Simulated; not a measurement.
**KZnF3 (001), KF faces on Ag(100): work function and capacitance**

Aim: how a film of KZnF3 (001), KF faces changes the work function of Ag(100), and how thick it looks to a field.

Method: plane-wave DFT, PBE-D3(BJ), built-in PAW.

## Step 1: Starting point

The cell holds 8 atoms: 8 Ag. Cell: a = 4.050 Å, b = 4.050 Å, c = 24.183 Å, α = 90.0°, β = 90.0°, γ = 90.0°. Vacuum lies along c.

## Step 2: The bare metal

The metal alone, strained to the film's lattice, gives the work function from which the change is counted. The dipole correction removes the false field that a one-sided slab makes across the periodic vacuum, so each face gets a flat vacuum level of its own.

Contents of input.yaml:

```yaml
crystal:
  lattice:
    - [4.05, 0.0, 0.0]
    - [0.0, 4.05, 0.0]
    - [0.0, 0.0, 24.1834263866]
  atoms:
    - { symbol: Ag, position: [0.0, 0.5, 0.372155701] }
    - { symbol: Ag, position: [0.5, 0.0, 0.372155701] }
    - { symbol: Ag, position: [0.0, 0.0, 0.4573852337] }
    - { symbol: Ag, position: [0.5, 0.5, 0.4573852337] }
    - { symbol: Ag, position: [0.0, 0.5, 0.5426147663] }
    - { symbol: Ag, position: [0.5, 0.0, 0.5426147663] }
    - { symbol: Ag, position: [0.0, 0.0, 0.627844299] }
    - { symbol: Ag, position: [0.5, 0.5, 0.627844299] }
kpoints:
  mp_grid: { grid: [8, 8, 1] }
hamiltonian:
  xc: pbe
  dispersion: d3bj
scf:
  occupations: { method: fermi_dirac, width: 0.1 }
  convergence: { dr2_threshold: 1.0e-09 }
efield:
  axis: 3
  dipole_correction: true
  ramp_position: 0.97
  ramp_width: 0.06
relax:
  f_tol: 0.01
  max_steps: 90
  constraints: [{ sites: [0, 1, 2, 3] }]
output:
  write_potential: true
  write_density: true
  volumetric_format: npy
```

On the command line:

```sh
dft run input.yaml --threads 4 --pin off --max-ram 12288MiB --backend cpu --events-out ev --progress --plain --runs-dir out
```

Numbers of over 12 decimals in the logs are rounded to 6 here.

What it wrote:

```text
Engine: dft, aarch64-unknown-linux-gnu
Pseudopotentials: kind: paw
Pseudopotential: Ag, paw, valence charge 19, recommended cutoff 420 eV (normal), Ag.paw
Functional definition: PBE
  parameter kappa = 0.804
  parameter beta = 0.066725
  exchange = pbe_x(kappa = kappa, mu = beta*pi^2/3)
  correlation = pbe_c(beta = beta)
Crystal: 8 atoms, lattice volume = 396.669 Å³
Basis set: ecut = 420 eV, 7809 PW (Γ), exchange–correlation on 60×60×324 points (8 copies of the dense FFT grid, shifted against one another)
Bands: 92, of which v1, the nominal top of the filled ones, is band 76 counted from 1 (75 counted from 0)
Symmetry: 16 space group operations
k-points: 15 of 64
Non-local potential: Ag, projectors of the file, l = 0: 3, l = 1: 2, l = 2: 2, l = 3: 1
PAW form: soft (Blöchl's): semilocal exchange-correlation on the pseudo side does not see the compensation charge
PAW one-centre angular grid: Ag, 590 points (default); XC on 64 Gauss nodes
Initial density: superposition of atomic densities (neutral atoms: chi_scale 0, normalization atom), corrected by the library's trained network
Initial wavefunctions: pseudopotential atomic-orbital guess
Functional: x = pbe(κ = 0.804, μ = 0.219515), c = pbe(β = 0.066725)
SCF iter   1: F=—  HF=-60726.097019 eV  |F-HF|=—  |Δ(HF+E_count)|=         —  Δρ=9.50e-4  dr2=9.03e-3  ethr=1.77e-3  p=0.000 e·Å  D=3.17e-13 V/Å  ΔV_dip=-0.00 eV  dr2_dipole=3.89e-10  V_vac-E_F(+/−)=4.21/4.21 eV  ⟨swp⟩=7.0  Hψ=5539  notcnv=0  defer=32
efield: sawtooth ramp at fractional position 0.9700 (set: `efield.ramp_position`, or a place that a band, a saddle search or an elastic batch's reference lends), width 0.0600; the density the first Hamiltonian is built on has a dipole p = 0.000 e·Å; the dipole correction subtracts the counter field D = 3.17e-13 V/Å, which shifts the + side's vacuum level by -0.00 eV against the − side's; the planar-averaged density in the ramp window peaks in size at 5.8e-6 e/Å³
preconditioner: auto → LDOS  [metal: Δε(μ)=0.025 eV  Ē_g=9.054 eV  σ=0.100 eV  W_gap=0.06  n_scr=88 (ndim 8)  ℏωp=17.5 eV  f_vac=0.608  D(μ)=3.18/eV (n_scr^D=8)  β→1.0]
SCF iter   2: F=—  HF=-60726.107125 eV  |F-HF|=—  |Δ(HF+E_count)|=   1.01e-2  Δρ=7.77e-4  dr2=2.41e-3  ethr=5.94e-6  p=-0.000 e·Å  D=-7.32e-7 V/Å  ΔV_dip=0.00 eV  dr2_dipole=6.34e-8  V_vac-E_F(+/−)=4.24/4.24 eV  ⟨swp⟩=2.9  Hψ=3194  notcnv=0  defer=80
SCF iter   3: F=—  HF=-60726.106746 eV  |F-HF|=—  |Δ(HF+E_count)|=   3.79e-4  Δρ=4.28e-4  dr2=6.30e-4  ethr=1.59e-6  p=-0.000 e·Å  D=-2.62e-6 V/Å  ΔV_dip=0.00 eV  dr2_dipole=9.29e-10  V_vac-E_F(+/−)=4.24/4.24 eV  ⟨swp⟩=2.8  Hψ=2565  notcnv=0  defer=80
SCF iter   4: F=—  HF=-60726.106601 eV  |F-HF|=—  |Δ(HF+E_count)|=   1.45e-4  Δρ=7.57e-5  dr2=3.47e-5  ethr=4.15e-7  p=0.000 e·Å  D=1.35e-6 V/Å  ΔV_dip=-0.00 eV  dr2_dipole=9.71e-11  V_vac-E_F(+/−)=4.24/4.24 eV  ⟨swp⟩=2.0  Hψ=1932  notcnv=0  defer=80
SCF iter   5: F=—  HF=-60726.106576 eV  |F-HF|=—  |Δ(HF+E_count)|=   2.52e-5  Δρ=3.29e-5  dr2=4.16e-6  ethr=2.28e-8  p=-0.000 e·Å  D=-5.58e-7 V/Å  ΔV_dip=0.00 eV  dr2_dipole=1.44e-10  V_vac-E_F(+/−)=4.24/4.24 eV  ⟨swp⟩=2.1  Hψ=1950  notcnv=0  defer=80
SCF iter   6: F=—  HF=-60726.107178 eV  |F-HF|=—  |Δ(HF+E_count)|=   6.02e-4  Δρ=7.59e-6  dr2=3.61e-7  ethr=2.73e-9  p=0.000 e·Å  D=3.11e-7 V/Å  ΔV_dip=-0.00 eV  dr2_dipole=1.05e-11  V_vac-E_F(+/−)=4.24/4.24 eV  ⟨swp⟩=2.0  Hψ=1992  notcnv=0  defer=80
SCF iter   7: F=—  HF=-60726.107178 eV  |F-HF|=—  |Δ(HF+E_count)|=   1.43e-7  Δρ=3.36e-6  dr2=6.19e-8  ethr=2.38e-10  p=-0.000 e·Å  D=-8.58e-8 V/Å  ΔV_dip=0.00 eV  dr2_dipole=1.62e-11  V_vac-E_F(+/−)=4.24/4.24 eV  ⟨swp⟩=2.0  Hψ=1951  notcnv=0  defer=80
SCF iter   8: F=—  HF=-60726.107178 eV  |F-HF|=—  |Δ(HF+E_count)|=   1.57e-8  Δρ=8.94e-7  dr2=3.52e-9  ethr=4.07e-11  p=0.000 e·Å  D=1.49e-7 V/Å  ΔV_dip=-0.00 eV  dr2_dipole=1.80e-12  V_vac-E_F(+/−)=4.24/4.24 eV  ⟨swp⟩=2.0  Hψ=1943  notcnv=0  defer=80
SCF iter   9: F=-60726.107178 eV  HF=-60726.107178 eV  |F-HF|=3.46e-9  |Δ(HF+E_count)|=   2.91e-9  Δρ=3.61e-7  dr2=5.46e-10  ethr=1.00e-12  p=0.000 e·Å  D=3.59e-8 V/Å  ΔV_dip=-0.00 eV  dr2_dipole=1.56e-13  V_vac-E_F(+/−)=4.24/4.24 eV  ⟨swp⟩=8.0  Hψ=7880  notcnv=0
SCF 1 converged in 9 iterations: F = -60726.107178 eV  dr2 = 5.46e-10
  greatest PAW one-centre occupation: 1.000 electrons in one spin orbital (limit 2), on the Ag atom at site 3 (counted from 0), in its partial waves of l = 0
relax step   1: F+E_penalty+E_count = -60726.10717796 eV  Δ(F+E_penalty+E_count) = +0.000e0 eV  max|allowed force component| = 6.581e-2 eV/Å  Δτ_max = 0.0000 Å  (9 SCF iters, accepted)
Initial density: handed on by an earlier stage of this run
Initial wavefunctions: those handed on with the density
iter 1 solved again at ethr=3.58e-7 eV; its pass at ethr=3.10e-3 eV (dr2=5.44e-4 eV) is discarded
SCF iter   1: F=—  HF=-60726.107117 eV  |F-HF|=—  |Δ(HF+E_count)|=         —  Δρ=3.91e-4  dr2=5.99e-4  ethr=3.58e-7  p=0.000 e·Å  D=5.24e-8 V/Å  ΔV_dip=-0.00 eV  dr2_dipole=3.38e-5  V_vac-E_F(+/−)=4.24/4.24 eV  ⟨swp⟩=3.0  Hψ=4672  notcnv=0  defer=101
efield: sawtooth ramp at fractional position 0.9700 (set: `efield.ramp_position`, or a place that a band, a saddle search or an elastic batch's reference lends), width 0.0600; the density the first Hamiltonian is built on has a dipole p = 0.000 e·Å; the dipole correction subtracts the counter field D = 5.24e-8 V/Å, which shifts the + side's vacuum level by -0.00 eV against the − side's; the planar-averaged density in the ramp window peaks in size at 8.5e-7 e/Å³
preconditioner: auto → LDOS  [metal: Δε(μ)=0.033 eV  Ē_g=9.050 eV  σ=0.100 eV  W_gap=0.08  n_scr=88 (ndim 8)  ℏωp=17.5 eV  f_vac=0.609  D(μ)=3.16/eV (n_scr^D=8)  β→1.0]
SCF iter   2: F=—  HF=-60726.107048 eV  |F-HF|=—  |Δ(HF+E_count)|=   6.94e-5  Δρ=2.78e-4  dr2=5.89e-4  ethr=3.58e-7  p=0.001 e·Å  D=2.89e-4 V/Å  ΔV_dip=-0.01 eV  dr2_dipole=7.64e-5  V_vac-E_F(+/−)=4.23/4.24 eV  ⟨swp⟩=2.1  Hψ=2308  notcnv=0  defer=101
SCF iter   3: F=—  HF=-60726.106946 eV  |F-HF|=—  |Δ(HF+E_count)|=   1.02e-4  Δρ=3.90e-5  dr2=1.36e-5  ethr=3.58e-7  p=0.000 e·Å  D=1.97e-4 V/Å  ΔV_dip=-0.00 eV  dr2_dipole=2.55e-6  V_vac-E_F(+/−)=4.23/4.24 eV  ⟨swp⟩=2.0  Hψ=1935  notcnv=0  defer=101
SCF iter   4: F=—  HF=-60726.106884 eV  |F-HF|=—  |Δ(HF+E_count)|=   6.19e-5  Δρ=3.85e-5  dr2=6.42e-6  ethr=8.97e-9  p=0.000 e·Å  D=2.17e-4 V/Å  ΔV_dip=-0.01 eV  dr2_dipole=1.32e-7  V_vac-E_F(+/−)=4.23/4.24 eV  ⟨swp⟩=2.0  Hψ=2289  notcnv=0  defer=101
SCF iter   5: F=—  HF=-60726.107496 eV  |F-HF|=—  |Δ(HF+E_count)|=   6.12e-4  Δρ=8.28e-6  dr2=4.10e-7  ethr=4.22e-9  p=0.000 e·Å  D=2.11e-4 V/Å  ΔV_dip=-0.01 eV  dr2_dipole=4.10e-8  V_vac-E_F(+/−)=4.23/4.24 eV  ⟨swp⟩=2.0  Hψ=2311  notcnv=0  defer=101
SCF iter   6: F=—  HF=-60726.107496 eV  |F-HF|=—  |Δ(HF+E_count)|=   3.16e-8  Δρ=1.17e-6  dr2=8.98e-9  ethr=2.69e-10  p=0.000 e·Å  D=2.16e-4 V/Å  ΔV_dip=-0.01 eV  dr2_dipole=1.79e-9  V_vac-E_F(+/−)=4.23/4.24 eV  ⟨swp⟩=2.2  Hψ=1953  notcnv=0  defer=101
SCF iter   7: F=-60726.107496 eV  HF=-60726.107496 eV  |F-HF|=3.63e-9  |Δ(HF+E_count)|=   1.92e-8  Δρ=3.53e-7  dr2=8.64e-10  ethr=1.00e-12  p=0.000 e·Å  D=2.17e-4 V/Å  ΔV_dip=-0.01 eV  dr2_dipole=6.21e-14  V_vac-E_F(+/−)=4.23/4.24 eV  ⟨swp⟩=8.0  Hψ=7831  notcnv=0
SCF 2 converged in 7 iterations: F = -60726.107496 eV  dr2 = 8.64e-10
  greatest PAW one-centre occupation: 1.000 electrons in one spin orbital (limit 2), on the Ag atom at site 5 (counted from 0), in its partial waves of l = 0
relax step   2: F+E_penalty+E_count = -60726.10749597 eV  Δ(F+E_penalty+E_count) = -3.180e-4 eV  max|allowed force component| = 4.717e-2 eV/Å  Δτ_max = 0.0199 Å  (7 SCF iters, accepted)
SCF iter   1: F=—  HF=-60726.107360 eV  |F-HF|=—  |Δ(HF+E_count)|=         —  Δρ=1.85e-4  dr2=1.31e-4  ethr=8.63e-7  p=0.000 e·Å  D=2.17e-4 V/Å  ΔV_dip=-0.01 eV  dr2_dipole=4.10e-6  V_vac-E_F(+/−)=4.23/4.24 eV  ⟨swp⟩=3.0  Hψ=3177  notcnv=0  defer=100
efield: sawtooth ramp at fractional position 0.9700 (set: `efield.ramp_position`, or a place that a band, a saddle search or an elastic batch's reference lends), width 0.0600; the density the first Hamiltonian is built on has a dipole p = 0.000 e·Å; the dipole correction subtracts the counter field D = 2.17e-4 V/Å, which shifts the + side's vacuum level by -0.01 eV against the − side's; the planar-averaged density in the ramp window peaks in size at 8.4e-7 e/Å³
preconditioner: auto → LDOS  [metal: Δε(μ)=0.034 eV  Ē_g=9.050 eV  σ=0.100 eV  W_gap=0.09  n_scr=88 (ndim 8)  ℏωp=17.5 eV  f_vac=0.609  D(μ)=3.16/eV (n_scr^D=8)  β→1.0]
SCF iter   2: F=—  HF=-60726.107322 eV  |F-HF|=—  |Δ(HF+E_count)|=   3.81e-5  Δρ=1.40e-4  dr2=1.49e-4  ethr=8.64e-8  p=0.000 e·Å  D=8.50e-5 V/Å  ΔV_dip=-0.00 eV  dr2_dipole=1.83e-5  V_vac-E_F(+/−)=4.24/4.24 eV  ⟨swp⟩=2.3  Hψ=2622  notcnv=0  defer=100
SCF iter   3: F=—  HF=-60726.107293 eV  |F-HF|=—  |Δ(HF+E_count)|=   2.86e-5  Δρ=2.20e-5  dr2=4.14e-6  ethr=8.64e-8  p=0.000 e·Å  D=1.41e-4 V/Å  ΔV_dip=-0.00 eV  dr2_dipole=6.47e-7  V_vac-E_F(+/−)=4.24/4.24 eV  ⟨swp⟩=2.0  Hψ=1940  notcnv=0  defer=100
SCF iter   4: F=—  HF=-60726.107863 eV  |F-HF|=—  |Δ(HF+E_count)|=   5.70e-4  Δρ=2.62e-5  dr2=2.72e-6  ethr=2.73e-9  p=0.000 e·Å  D=1.32e-4 V/Å  ΔV_dip=-0.00 eV  dr2_dipole=4.99e-8  V_vac-E_F(+/−)=4.24/4.24 eV  ⟨swp⟩=2.7  Hψ=2432  notcnv=0  defer=100
SCF iter   5: F=—  HF=-60726.107862 eV  |F-HF|=—  |Δ(HF+E_count)|=   6.04e-7  Δρ=3.43e-6  dr2=9.39e-8  ethr=1.79e-9  p=0.000 e·Å  D=1.38e-4 V/Å  ΔV_dip=-0.00 eV  dr2_dipole=1.40e-8  V_vac-E_F(+/−)=4.24/4.24 eV  ⟨swp⟩=2.1  Hψ=2362  notcnv=0  defer=100
SCF iter   6: F=—  HF=-60726.107862 eV  |F-HF|=—  |Δ(HF+E_count)|=   1.98e-8  Δρ=5.86e-7  dr2=1.41e-9  ethr=6.18e-11  p=0.000 e·Å  D=1.36e-4 V/Å  ΔV_dip=-0.00 eV  dr2_dipole=1.42e-10  V_vac-E_F(+/−)=4.24/4.24 eV  ⟨swp⟩=2.0  Hψ=1950  notcnv=0  defer=100
SCF iter   7: F=-60726.107862 eV  HF=-60726.107862 eV  |F-HF|=8.08e-10  |Δ(HF+E_count)|=   7.08e-9  Δρ=2.15e-7  dr2=2.74e-10  ethr=1.00e-12  p=0.000 e·Å  D=1.36e-4 V/Å  ΔV_dip=-0.00 eV  dr2_dipole=1.02e-11  V_vac-E_F(+/−)=4.24/4.24 eV  ⟨swp⟩=7.1  Hψ=7254  notcnv=0
SCF 3 converged in 7 iterations: F = -60726.107862 eV  dr2 = 2.74e-10
relax step   3: F+E_penalty+E_count = -60726.10786238 eV  Δ(F+E_penalty+E_count) = -3.664e-4 eV  max|allowed force component| = 5.745e-4 eV/Å  Δτ_max = 0.0090 Å  (7 SCF iters, accepted)
NSCF: frozen V_eff on 15 k-points
the band table was solved once a step of the walk had ended and its energy, with any forces and stress, was formed, with the checks that follow a solve (7207 applications of the Hamiltonian). They found nothing against the state; the energy, forces and stress were not computed again (output.eigenvalues in the input reference)
WARN: The output density's exchange-correlation potential varies sharply where the density is thin. Do not read a vacuum level from v_tot or v_xc, or from such a field of the output density. On a cell that repeats whose density bears no net charge and no dipole along the vacuum's axis use v_es (v_loc + v_h of the components); under efield.dipole_correction with no amplitude use v_es + v_field, which holds any externa [...]
SCF converged after 7 iterations
Free energy (F): -60726.107862 eV
Harris-Foulkes:  -60726.107862 eV  (|F-HF|=8.08e-10)
Internal energy: -60726.008801 eV  (E = F + TS)
E sigma→0 (E₀):  -60726.058332 eV
Entropy (-TS):   -0.099061 eV (-12.383 meV/atom)
Fermi energy:    3.232424 eV
Dipole field:    D = 0.000133 V/Å  (p = 0.000291 e·Å, saw-weighted, corrected)
Work function:   Φ+ = 4.2363 eV   Φ− = 4.2395 eV
Levels:          The Fermi level and band energies are counted from a zero that moves with the ramp; work functions are not
--- Per-component energies (eV) ---
  E_band       = -4005.323821
  E_kinetic    = 4219.813044
  E_local      = -245745.426080  (includes V_loc(G=0)·N_el)
  E_nonlocal   = 641.765309
  E_hartree    = 121025.506912
  E_xc         = -1476.719558
  E_vxc        = -1875.904930  (∫ρ·V_xc dr)
  E_paw        = -31218.593215  (= ΣΔE_a)
  E_vpaw       = -3296.593316  (= ΣTr[D̂ρ^β])
  E_aug_tail   = 0.002572  (compensation charges beyond the density's cutoff)
  E_efield     = 0.000000  (sawtooth field / dipole correction)
  E_vefield    = -0.000061  (∫n·V_field dr)
  E_ewald      = 91831.090687
  E_disp       = -3.448473  (pairwise vdW)
  E_smearing   = -0.099061  (= −TS)
  E_closure    = 0.000000  (closes the sum)
  Σ components = -60726.107862   (vs F -60726.107862, Δ=0.00e0)
--- Forces (eV/Å), atoms counted from 1 ---
  atom   1  Ag     0.00000000     0.00000000     0.03126018
  atom   2  Ag     0.00000000     0.00000000     0.03126018
  atom   3  Ag    -0.00000000     0.00000000    -0.03166120
  atom   4  Ag    -0.00000000     0.00000000    -0.03166120
  atom   5  Ag     0.00000000     0.00000000     0.00057450
  atom   6  Ag     0.00000000     0.00000000     0.00057450
  atom   7  Ag    -0.00000000     0.00000000    -0.00017925
  atom   8  Ag    -0.00000000     0.00000000    -0.00017925
  max |Σ_I F_I| component: 1.15e-5 eV/Å
--- Band table (eV; the first three rows and the last of 15) ---
  k-point 0: bands = [... 72 lower, 0.4938, 0.7515, 0.7576, 2.9285, 4.4210, 5.7261, 5.7261, 7.3194, ... 12 higher]
  k-point 1: bands = [... 72 lower, 0.5845, 0.6164, 0.8564, 3.1681, 4.6916, 4.7417, 6.1173, 6.4007, ... 12 higher]
  k-point 2: bands = [... 72 lower, 0.3034, 0.3569, 1.4868, 2.9207, 3.8020, 4.5039, 5.5564, 6.4639, ... 12 higher]
  k-point 14: bands = [... 72 lower, 2.8189, 2.8189, 2.8219, 2.8219, 3.3802, 3.3802, 3.3863, 3.3863, ... 12 higher]
--- Relaxed structure (3 steps of the walk, 3 accepted, 0 SCFs on fresh bases) ---
  F+E_penalty+E_count = -60726.10786238 eV   max|allowed force component| = 5.745e-4 eV/Å
  atoms:
    - { symbol: Ag, position: [0.0, 0.5, 0.372156] }
    - { symbol: Ag, position: [0.5, 0.0, 0.372156] }
    - { symbol: Ag, position: [0.0, 0.0, 0.457385] }
    - { symbol: Ag, position: [0.5, 0.5, 0.457385] }
    - { symbol: Ag, position: [5.213975798291861e-19, 0.5, 0.543064] }
    - { symbol: Ag, position: [0.5, 0, 0.543064] }
    - { symbol: Ag, position: [0, 0, 0.627895] }
    - { symbol: Ag, position: [0.5, 0.5, 0.627895] }
```

It took 38 s on 4 threads of Arm Neoverse V1, shared host; peak memory 1.1 GiB.

Step by step:

| step | energy less that of the first step (eV) | largest force component (eV/Å) |
| --- | --- | --- |
| 1 | 0.0000 | 0.0658 |
| 2 | -0.0003 | 0.0472 |
| 3 | -0.0007 | 0.0006 |

Forces are held to the 16 operations that the run works with; a distortion that breaks them can't arise in this run.

The atoms that moved most (Å):

| atom | dx | dy | dz | length |
| --- | --- | --- | --- | --- |
| Ag6 | 0.000 | 0.000 | 0.011 | 0.011 |
| Ag5 | 0.000 | 0.000 | 0.011 | 0.011 |

Numbers from this step:

* energy at zero smearing: -60726.0583 eV
* work function, upper face: 4.236 eV
* dipole along the normal: 2.91e-4 e·Å

Running mean over 2.061 and then 4.05 Å of the planar mean; the ramp of the sawtooth is left out. Table of electron's electrostatic potential energy less the Fermi level by z:

| z (Å) | electron's electrostatic potential energy less the Fermi level (eV) |
| --- | --- |
| 3 | 4.24 |
| 4 | 4.23 |
| 5 | 4.17 |
| 6 | 3.50 |
| 7 | 1.40 |
| 8 | -1.13 |
| 9 | -3.65 |
| 10 | -5.60 |
| 11 | -6.12 |
| 12 | -6.17 |
| 13 | -6.16 |
| 14 | -5.82 |
| 15 | -4.12 |
| 16 | -1.62 |
| 17 | 0.932 |
| 18 | 3.20 |
| 19 | 4.13 |
| 20 | 4.23 |
| 21 | 4.24 |

The relaxation took 3 steps and lowered the energy by 6.8e-4 eV; the largest force on the free atoms ends at 5.7e-4 eV/Å.

The work function of the upper face is 4.24 eV.

[end of part 1 of 4]

[Logs are printed without paths, hosts, clocks, repeated set-up lines and the standing remarks that a program may print on its own settings, such as how far it seeks lower states.]

[Hosts, paths, dates, database ids (printed as entryN), source tags and the programs' standing remarks are cut or masked in the printed files.]

[Maps of the electrostatic potential energy from the program leave out the sawtooth potential of an applied field or a dipole correction, so their vacuum need not be flat; planar profiles and work functions include it.]
